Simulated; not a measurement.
# Simulated STM of Al(110)-(2x1)-O added row, part 3 of 4

Wanted: filled- and empty-state images of Al(110)-(2x1)-O added row.

Plane-wave DFT, PBE-D3(BJ), built-in PAW (the session's first sound run).

So far, work function, upper face (eV): step 2 (relaxing the slab) 4.04.

## Step 3: Images and spectra (continued)

Level of this step: plane-wave DFT, PBE-D3(BJ), built-in PAW; Tersoff-Hamann images.

Band density in the cb plane at fractional x = 0.500, with atoms of Al and O within 0.2 Å of it.

Values in Å⁻³, 8 rows by 16 columns, each cell a mean:
```
0.00 0.00 0.01 0.03 0.05 0.04 0.04 0.02 0.12 0.05 0.00 0.00 0.00 0.00 0.00 0.00
0.00 0.00 0.01 0.03 0.03 0.04 0.06 0.02 0.01 0.00 0.00 0.00 0.00 0.00 0.00 0.00
0.00 0.00 0.01 0.03 0.03 0.04 0.05 0.02 0.04 0.01 0.00 0.00 0.00 0.00 0.00 0.00
0.00 0.00 0.01 0.03 0.04 0.04 0.03 0.06 0.06 0.01 0.00 0.00 0.00 0.00 0.00 0.00
0.00 0.00 0.01 0.03 0.04 0.04 0.03 0.05 0.06 0.01 0.00 0.00 0.00 0.00 0.00 0.00
0.00 0.00 0.01 0.03 0.03 0.04 0.06 0.02 0.03 0.01 0.00 0.00 0.00 0.00 0.00 0.00
0.00 0.00 0.01 0.03 0.04 0.04 0.06 0.02 0.02 0.01 0.00 0.00 0.00 0.00 0.00 0.00
0.00 0.00 0.01 0.03 0.05 0.03 0.04 0.02 0.21 0.08 0.00 0.00 0.00 0.00 0.00 0.00
```
Columns run along c (16.0 Å, from fractional 0.23 to 0.93 of the cell), rows up along b (5.7 Å). Atoms in or near the plane, at fractional coordinates: Al at (0.44, 0.25), Al at (0.44, 0.75), Al at (0.56, 0.27), Al at (0.56, 0.73), O at (0.61, 0.00).

By hand: a state at energy E under a flat barrier decays with κ = 0.512 √(barrier in eV) Å⁻¹. For the window at +0.3 V the mean barrier is 4.08 − (+0.15) = 3.93 eV, so κ = 1.02 Å⁻¹ for states at the zone centre; the fit gives 1.10 Å⁻¹. It is larger, as for states with momentum along the surface, which decay faster.

Over the biases and setpoints the corrugation runs from 0.67 to 1.8 Å.

## Step 4: Another functional: hamiltonian.xc = "lda"

This step: plane-wave DFT, LDA, built-in PAW; Tersoff-Hamann images, but for the change named below.

The geometry is kept and the functional is LDA; other changes against the main runs: but for the change named below files and no dispersion term, which doesn't act on the electrons.

Contents of input.yaml:

```yaml
crystal:
  lattice:
    - [4.05, 0.0, 0.0]
    - [0.0, 5.7275649276, 0.0]
    - [0.0, 0.0, 22.8275649276]
  atoms:
    - { symbol: Al, position: [0.0, 0.0, 0.3723568426] }
    - { symbol: Al, position: [0.0, 0.5, 0.3723568426] }
    - { symbol: Al, position: [0.5, 0.25, 0.4350832541] }
    - { symbol: Al, position: [0.5, 0.75, 0.4350832541] }
    - { symbol: Al, position: [0.0, 0.0, 0.4933096197] }
    - { symbol: Al, position: [0.0, 0.5, 0.5000498335] }
    - { symbol: Al, position: [0.5, 0.2669795877, 0.5557107987] }
    - { symbol: Al, position: [0.5, 0.7330204123, 0.5557107987] }
    - { symbol: Al, position: [0.0, 0.0, 0.6211210949] }
    - { symbol: O, position: [0.5, 0.0, 0.6058090589] }
kpoints:
  mp_grid: { grid: [16, 10, 1] }
hamiltonian:
  xc: lda
scf:
  occupations: { method: fermi_dirac, width: 0.05 }
  convergence: { dr2_threshold: 1.0e-09 }
  n_extra_bands: 22
efield:
  axis: 3
  dipole_correction: true
  ramp_position: 0.97
  ramp_width: 0.06
output:
  band_densities: [{ e_range: [-1.0, 0] }, { e_range: [0, 1.0] }]
  write_potential: true
  write_density: true
  volumetric_format: npy
```

Run with:

```sh
$ dft run input.yaml --threads 2 --pin off --max-ram 3072MiB --backend cpu --events-out ev --progress --plain --runs-dir out
```

Numbers of over 12 decimals in the logs are rounded to 6 here.

The program printed:

```text
[...]
Crystal: 10 atoms, lattice volume = 529.523 Å³
Basis set: ecut = 420 eV, 10391 PW (Γ)
Bands: 39, of which v1, the nominal top of the filled ones, is band 17 counted from 1 (16 counted from 0)
Symmetry: 4 space group operations
[...]
k-points: 54 of 160
[...]
SCF iter   1: F=—  HF=-5168.254101 eV  |F-HF|=—  |Δ(HF+E_count)|=         —  Δρ=3.61e-3  dr2=1.15e-1  ethr=1.77e-3  p=-0.025 e·Å  D=-8.66e-3 V/Å  ΔV_dip=0.20 eV  dr2_dipole=4.48e-4  V_vac-E_F(+/−)=4.45/4.25 eV  ⟨swp⟩=8.1  Hψ=12362  notcnv=0  defer=444
[...]
SCF iter   9: F=-5168.234879 eV  HF=-5168.234879 eV  |F-HF|=9.19e-11  |Δ(HF+E_count)|=   2.12e-9  Δρ=1.23e-7  dr2=1.21e-10  ethr=3.03e-12  p=-0.001 e·Å  D=-1.85e-4 V/Å  ΔV_dip=0.00 eV  dr2_dipole=1.55e-11  V_vac-E_F(+/−)=4.22/4.22 eV  ⟨swp⟩=19.5  Hψ=14295  notcnv=0
SCF 1 converged in 9 iterations: F = -5168.234879 eV  dr2 = 1.21e-10
[...]
SCF converged after 9 iterations
Free energy (F): -5168.234879 eV
[...]
Internal energy: -5168.198942 eV  (E = F + TS)
E sigma→0 (E₀):  -5168.216910 eV
Entropy (-TS):   -0.035937 eV (-3.594 meV/atom)
Fermi energy:    -0.614083 eV
Dipole field:    D = -0.000182 V/Å  (p = -0.000532 e·Å, saw-weighted, corrected)
Work function:   Φ+ = 4.2244 eV   Φ− = 4.2203 eV
[...]
--- Band table (eV; the first three rows and the last of 54) ---
  k-point 0: bands = [... 13 lower, -1.5248, -1.0502, -0.3747, -0.3564, -0.0362, 1.1176, 1.1503, 1.3147, ... 18 higher]
  k-point 1: bands = [... 13 lower, -1.5694, -1.1997, -0.3603, -0.1627, 0.1185, 0.4927, 0.8808, 1.7329, ... 18 higher]
  k-point 2: bands = [... 13 lower, -1.5995, -1.1502, -0.4367, -0.0903, 0.0037, 0.4488, 0.6287, 1.3666, ... 18 higher]
  k-point 53: bands = [... 13 lower, -1.9248, -1.6803, -0.6537, -0.2475, 0.1797, 0.7274, 0.8433, 0.8485, ... 18 higher]
--- Band densities, each state counted as filled ---
  window                                       electrons  max residual (eV)  cut levels
  e_range: [-1, 0]                              4.237500             1.1e-5           0
  e_range: [0, 1]                               4.712500             1.1e-4           0
```

Elapsed: 2 min, on 2 threads of Arm Neoverse N1, shared host; peak memory 1.5 GiB.

This step gave:

* energy at zero smearing: -5168.2169 eV
* work function, upper face: 4.224 eV
* dipole along the normal: -5.32e-4 e·Å
* decay constant at -1 V: 1.225 Å⁻¹
* decay constant at +1 V: 0.9985 Å⁻¹

Tip height over the top atom over a1 and a2. Constant current at the density 2.863e-04 e/Å^3, sample bias -1 V.

Values in Å, 12 rows by 16 columns, each cell a mean:
```
3.46 3.43 3.39 3.31 3.21 3.06 2.89 2.72 2.67 2.80 2.97 3.13 3.26 3.35 3.41 3.45
3.37 3.35 3.30 3.22 3.11 2.96 2.79 2.61 2.55 2.69 2.87 3.04 3.17 3.26 3.32 3.36
3.22 3.19 3.14 3.06 2.95 2.79 2.61 2.42 2.37 2.50 2.70 2.87 3.00 3.10 3.17 3.21
2.96 2.94 2.88 2.79 2.67 2.51 2.32 2.15 2.10 2.22 2.41 2.59 2.73 2.84 2.91 2.95
2.68 2.65 2.60 2.50 2.38 2.22 2.06 1.93 1.90 1.98 2.14 2.30 2.44 2.55 2.63 2.67
2.47 2.44 2.38 2.29 2.17 2.04 1.91 1.82 1.80 1.86 1.97 2.10 2.23 2.34 2.41 2.46
2.57 2.55 2.49 2.40 2.28 2.13 1.98 1.87 1.85 1.92 2.05 2.20 2.34 2.45 2.52 2.57
2.86 2.83 2.78 2.69 2.56 2.40 2.22 2.06 2.01 2.12 2.30 2.48 2.62 2.73 2.81 2.85
3.11 3.09 3.04 2.95 2.84 2.68 2.49 2.30 2.25 2.38 2.58 2.76 2.90 3.00 3.07 3.10
3.32 3.30 3.25 3.17 3.06 2.91 2.73 2.55 2.49 2.63 2.82 2.98 3.11 3.21 3.28 3.31
3.43 3.41 3.36 3.28 3.18 3.03 2.86 2.69 2.63 2.76 2.94 3.10 3.23 3.32 3.39 3.42
3.48 3.46 3.41 3.33 3.23 3.09 2.92 2.75 2.70 2.82 3.00 3.16 3.28 3.37 3.44 3.47
```
Columns: a1 from 0 to 0.967; rows upwards: a2 from 0 to 0.95.

Tip height over the top atom over a1 and a2. Constant current at the density 4.726e-04 e/Å^3, sample bias +1 V.

Ten even steps from '0' (1.99 Å) to '9' (3.44 Å):
```
999999988877766666777888999999
999999888877666666677888899999
999988887776665556667778888999
888888777666555555566677788888
777777766655444444455666777777
666666655544333333344555666666
555555544333222122233344555555
444444333221111011112233344444
333333322111000000011122333333
333332221110000000001112223333
333333322111000000011122333333
444444333221111011112233344444
555555544333222122233344555555
666666655544333333344555666666
777777766655444444455666777777
888888777666555555566677788888
999988887776665556667778888999
999999888877666666677888899999
999999988877766666777888999999
999999988887776667778888999999
```
Columns: a1 from 0 to 0.967; rows upwards: a2 from 0 to 0.95.

The work function comes to 4.22 eV, +0.14 eV from the first level.

## Step 5: Another functional: hamiltonian.xc = "rpbe"

This step: plane-wave DFT, RPBE, built-in PAW; Tersoff-Hamann images, but for the change named below.

The geometry is kept and the functional is RPBE; other changes against the main runs: but for the change named below files and no dispersion term, which doesn't act on the electrons.

input.yaml, as its differences from that of step 4:

```diff
@@ -19,3 +19,3 @@
 hamiltonian:
-  xc: lda
+  xc: rpbe
 scf:
```

The program printed:

```text
[...]
Crystal: 10 atoms, lattice volume = 529.523 Å³
Basis set: ecut = 420 eV, 10391 PW (Γ)
Bands: 39, of which v1, the nominal top of the filled ones, is band 17 counted from 1 (16 counted from 0)
Symmetry: 4 space group operations
[...]
k-points: 54 of 160
[...]
SCF iter   1: F=—  HF=-5430.803508 eV  |F-HF|=—  |Δ(HF+E_count)|=         —  Δρ=2.33e-3  dr2=4.15e-2  ethr=1.77e-3  p=-0.025 e·Å  D=-8.66e-3 V/Å  ΔV_dip=0.20 eV  dr2_dipole=1.17e-5  V_vac-E_F(+/−)=4.14/3.94 eV  ⟨swp⟩=8.2  Hψ=12154  notcnv=0  defer=470
[...]
SCF iter   9: F=-5430.802372 eV  HF=-5430.802372 eV  |F-HF|=1.36e-11  |Δ(HF+E_count)|=   2.25e-9  Δρ=1.14e-7  dr2=2.39e-10  ethr=3.03e-12  p=-0.005 e·Å  D=-1.72e-3 V/Å  ΔV_dip=0.04 eV  dr2_dipole=2.46e-11  V_vac-E_F(+/−)=4.03/3.99 eV  ⟨swp⟩=19.4  Hψ=13984  notcnv=0
SCF 1 converged in 9 iterations: F = -5430.802372 eV  dr2 = 2.39e-10
[...]
SCF converged after 9 iterations
Free energy (F): -5430.802372 eV
[...]
Internal energy: -5430.766897 eV  (E = F + TS)
E sigma→0 (E₀):  -5430.784634 eV
Entropy (-TS):   -0.035474 eV (-3.547 meV/atom)
Fermi energy:    -0.366813 eV
Dipole field:    D = -0.001714 V/Å  (p = -0.005015 e·Å, saw-weighted, corrected)
Work function:   Φ+ = 4.0262 eV   Φ− = 3.9870 eV
[...]
--- Band table (eV; the first three rows and the last of 54) ---
  k-point 0: bands = [... 13 lower, -1.2325, -0.7933, -0.1602, -0.1294, 0.1938, 1.3454, 1.4493, 1.5368, ... 18 higher]
  k-point 1: bands = [... 13 lower, -1.2867, -0.9453, -0.1457, 0.0682, 0.3612, 0.7118, 1.1601, 2.0366, ... 18 higher]
  k-point 2: bands = [... 13 lower, -1.3326, -0.8843, -0.2232, 0.1409, 0.2195, 0.6986, 0.9051, 1.6805, ... 18 higher]
  k-point 53: bands = [... 13 lower, -1.7180, -1.4734, -0.4204, 0.0486, 0.4233, 0.9659, 1.0878, 1.1008, ... 18 higher]
--- Band densities, each state counted as filled ---
  window                                       electrons  max residual (eV)  cut levels
  e_range: [-1, 0]                              4.150000             1.3e-5           0
  e_range: [0, 1]                               4.662500             4.7e-4           0
```

Run time: 2 min. Hardware: 2 threads; peak memory 1.5 GiB.

Numbers from this step:

```yaml
energy_at_zero_smearing: -5430.7846 eV
work_function_upper_face: 4.026 eV
work_function_lower_face: 3.987 eV
dipole_along_the_normal: -0.005015 e·Å
decay_constant_at_minus_1_v: 1.180 Å⁻¹
decay_constant_at_plus_1_v: 0.9530 Å⁻¹
step_between_the_vacuum_levels: 0.03912 eV
```

Tip height over the top atom over a1 and a2. Constant current at the density 3.224e-04 e/Å^3, sample bias -1 V.

Values in Å, 12 rows by 16 columns, each cell a mean:
```
3.47 3.45 3.40 3.33 3.22 3.07 2.89 2.71 2.65 2.79 2.98 3.14 3.27 3.37 3.43 3.46
3.38 3.36 3.31 3.23 3.12 2.97 2.78 2.59 2.53 2.67 2.87 3.04 3.18 3.27 3.34 3.37
3.23 3.21 3.15 3.07 2.95 2.79 2.59 2.38 2.32 2.48 2.69 2.87 3.01 3.11 3.18 3.22
2.96 2.94 2.88 2.79 2.66 2.48 2.27 2.06 2.00 2.15 2.37 2.57 2.72 2.84 2.91 2.95
2.66 2.63 2.57 2.47 2.33 2.15 1.96 1.81 1.77 1.87 2.05 2.24 2.40 2.52 2.60 2.65
2.41 2.38 2.32 2.21 2.08 1.92 1.78 1.69 1.67 1.72 1.84 2.00 2.14 2.27 2.35 2.40
2.54 2.51 2.45 2.35 2.21 2.04 1.87 1.74 1.72 1.79 1.94 2.12 2.28 2.40 2.48 2.53
2.85 2.83 2.77 2.67 2.54 2.36 2.15 1.96 1.91 2.04 2.25 2.45 2.60 2.72 2.80 2.84
3.12 3.10 3.04 2.96 2.83 2.67 2.46 2.25 2.18 2.34 2.56 2.75 2.90 3.00 3.07 3.11
3.33 3.31 3.26 3.18 3.07 2.91 2.72 2.52 2.46 2.61 2.81 2.99 3.12 3.22 3.29 3.33
3.44 3.42 3.38 3.30 3.19 3.04 2.86 2.67 2.61 2.75 2.95 3.11 3.24 3.34 3.40 3.44
3.49 3.47 3.43 3.35 3.24 3.10 2.92 2.74 2.68 2.82 3.00 3.17 3.30 3.39 3.45 3.49
```
Columns: a1 from 0 to 0.967; rows upwards: a2 from 0 to 0.95.

Tip height over the top atom over a1 and a2. Constant current at the density 5.468e-04 e/Å^3, sample bias +1 V.

Values in Å, 12 rows by 16 columns, each cell a mean:
```
3.43 3.41 3.38 3.32 3.24 3.14 3.04 2.96 2.94 2.99 3.09 3.19 3.28 3.35 3.40 3.43
3.34 3.33 3.29 3.22 3.14 3.04 2.93 2.84 2.82 2.88 2.98 3.09 3.18 3.26 3.31 3.34
3.19 3.17 3.13 3.07 2.98 2.87 2.75 2.65 2.62 2.69 2.80 2.92 3.02 3.10 3.16 3.19
2.94 2.92 2.88 2.80 2.70 2.58 2.44 2.32 2.28 2.37 2.50 2.64 2.75 2.84 2.90 2.94
2.68 2.65 2.60 2.52 2.41 2.27 2.13 2.01 1.98 2.05 2.19 2.34 2.46 2.56 2.63 2.67
2.47 2.45 2.40 2.31 2.20 2.06 1.93 1.83 1.81 1.87 1.99 2.13 2.26 2.36 2.43 2.47
2.58 2.56 2.50 2.42 2.31 2.17 2.02 1.91 1.89 1.96 2.09 2.23 2.36 2.46 2.53 2.57
2.84 2.82 2.77 2.70 2.59 2.46 2.32 2.19 2.16 2.24 2.38 2.53 2.64 2.74 2.80 2.84
3.09 3.07 3.03 2.96 2.87 2.75 2.62 2.51 2.48 2.56 2.68 2.81 2.91 3.00 3.05 3.08
3.30 3.28 3.24 3.17 3.09 2.99 2.88 2.78 2.76 2.82 2.93 3.04 3.13 3.21 3.26 3.29
3.40 3.39 3.35 3.29 3.21 3.11 3.01 2.92 2.90 2.96 3.06 3.16 3.25 3.32 3.37 3.40
3.45 3.44 3.40 3.34 3.26 3.17 3.07 2.98 2.96 3.02 3.11 3.21 3.30 3.37 3.42 3.45
```
Columns: a1 from 0 to 0.967; rows upwards: a2 from 0 to 0.95.

The work function comes to 4.03 eV, -0.05 eV from the first level.

[end of part 3 of 4]

[Logs are printed without paths, hosts, clocks, repeated set-up lines and the standing remarks that a program may print on its own settings, such as how far it seeks lower states.]

[Hosts, paths, dates, database ids (printed as entryN), source tags and the programs' standing remarks are cut or masked in the printed files.]
